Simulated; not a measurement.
A series of runs on GeSO (1T monolayer (Janus)).

The cell holds 3 atoms: 1 Ge, 1 O and 1 S. Its edges and angles: a = 3.124 Å, b = 3.124 Å, c = 27.900 Å, α = 90.0°, β = 90.0°, γ = 120.0°. Vacuum lies along c.

```
Ge O S
1.0
     3.12423    0.00000    0.00000
    -1.56211    2.70566    0.00000
     0.00000    0.00000   27.90000
Ge O S
1 1 1
Direct
  0.00000 0.00000 0.50925
  0.33333 0.66667 0.54173
  0.66667 0.33333 0.45827
```

The structure was relaxed with LDA. The runs that relaxed it are not among those shown.

G0W0 on LDA, 6×6×1 mesh, PAW set soft_1 files, bands and screening cutoff raised together. Program: an electronic-structure code.

```csv
run,1000 / bands,G0W0 gap (eV)
"853 bands, 135 eV",1.172,1.882
"225 bands, 54 eV",4.444,1.870
"88 bands, 27 eV",11.36,1.809
```

Question: Fit the values against 1000 / bands by a straight line and predict the withheld run, 470 bands, 90 eV (1000 / bands = 2.128). How good is the prediction?

Least squares: the means are x = 5.66 and y = 1.854 eV; Σ(x − x̄)(y − ȳ) = -0.4005 and Σ(x − x̄)² = 54.15, so the slope is -0.007396.

G0W0: 1.896 −0.00740 x eV, with an r.m.s. residual of 0.005 eV. It predicts 1.880 eV; the run gave 1.917 eV, a miss of +0.037 eV, 34 % of the range of the series. The form is too simple for this series.

With all rows in place the slope between neighbours lies between -0.02015 and +0.03635, so the series is no line and its intercept is not to be trusted.

Limits: not at the basis limit; coarse mesh for a sheet; no spin-orbit coupling.

[Paths, hosts, dates, memory and timing lines, banners, echoed tables and standing remarks are left out of the program output.]

Wall times in the study that this comes from, which may hold more runs than are used here (G0W0, LDA, GeSO, 3 atoms, k-mesh 6×6×1, cutoff 420 eV, contour deformation), all on 4 threads of Arm Neoverse V1, shared host:

| empty bands | screening cutoff | wall time |
| --- | --- | --- |
| 457 | 90 eV | 3.6 min |
| 212 | 54 eV | 43 s |
| 75 | 27 eV | 12 s |
| 840 | 135 eV | 15 min |

[Logs are printed without paths, hosts, clocks, repeated set-up lines and the standing remarks that a program may print on its own settings, such as how far it seeks lower states.]

[Runs of the session that timed out or met a known fault of the program may be left out.]

[Cells called generated may have been cut or substituted from an entry of the Crystallography Open Database or the Materials Project.]

[Hosts, paths, dates, database ids (printed as entryN), source tags and the programs' standing remarks are cut or masked in the printed files.]
